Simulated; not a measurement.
Computed results, one entry a study.

**Pd(111) / 4.5 Å vacuum / Re(0001) under bias**

The cell holds 22 atoms: 11 Pd and 11 Re. Cell: a = 2.751 Å, b = 2.751 Å, c = 63.416 Å, α = 90.0°, β = 90.0°, γ = 120.0°. It derives from Pd and Re. Regions: left lead, 11 atoms (11 Pd); right lead, 11 atoms (11 Re). Vacuum lies along c.

```
method                    : plane-wave DFT, PBE, PAW files; density and current solved under bias between two reservoirs (Landauer), atoms on ideal sites; PAW set soft_1 (and 2 further levels or steps)
program                   : unnamed code
settings of one run       : cutoff 420 eV, 8×8×1 k-mesh, Fermi-Dirac occupations, smearing width 0.1 eV, left face Pd(111), right face Re(0001), gap 4.5 A, plane to plane, PAW set soft 1
cost                      : 2 runs, 28 min in all on 4 threads of Arm Neoverse V1, shared host (the runs of this entry)
notes                     : The program’s warnings: xc potential rough in thin density. Spin-orbit coupling is left out, which matters for Re.
conductance at 0 V        : 9.9e13 S/m²
current density at -0.6 V : -6.50e13 A/m²
current density at -0.3 V : -2.87e13 A/m²
current density at 0.3 V  : 4.15e13 A/m²
current density at 0.6 V  : 9.08e13 A/m²
voltage drop at 0.6 V     : 0.535 V
```

The junction passes 9.1e13 A/m² at 0.6 V and has a conductance of 9.9e13 S/m² at 0 V. With 0.083 G0 per surface cell the junction lies between tunnelling and contact.

[Logs are printed without paths, hosts, clocks, repeated set-up lines and the standing remarks that a program may print on its own settings, such as how far it seeks lower states.]

[Hosts, paths, dates, database ids (printed as entryN), source tags and the programs' standing remarks are cut or masked in the printed files.]
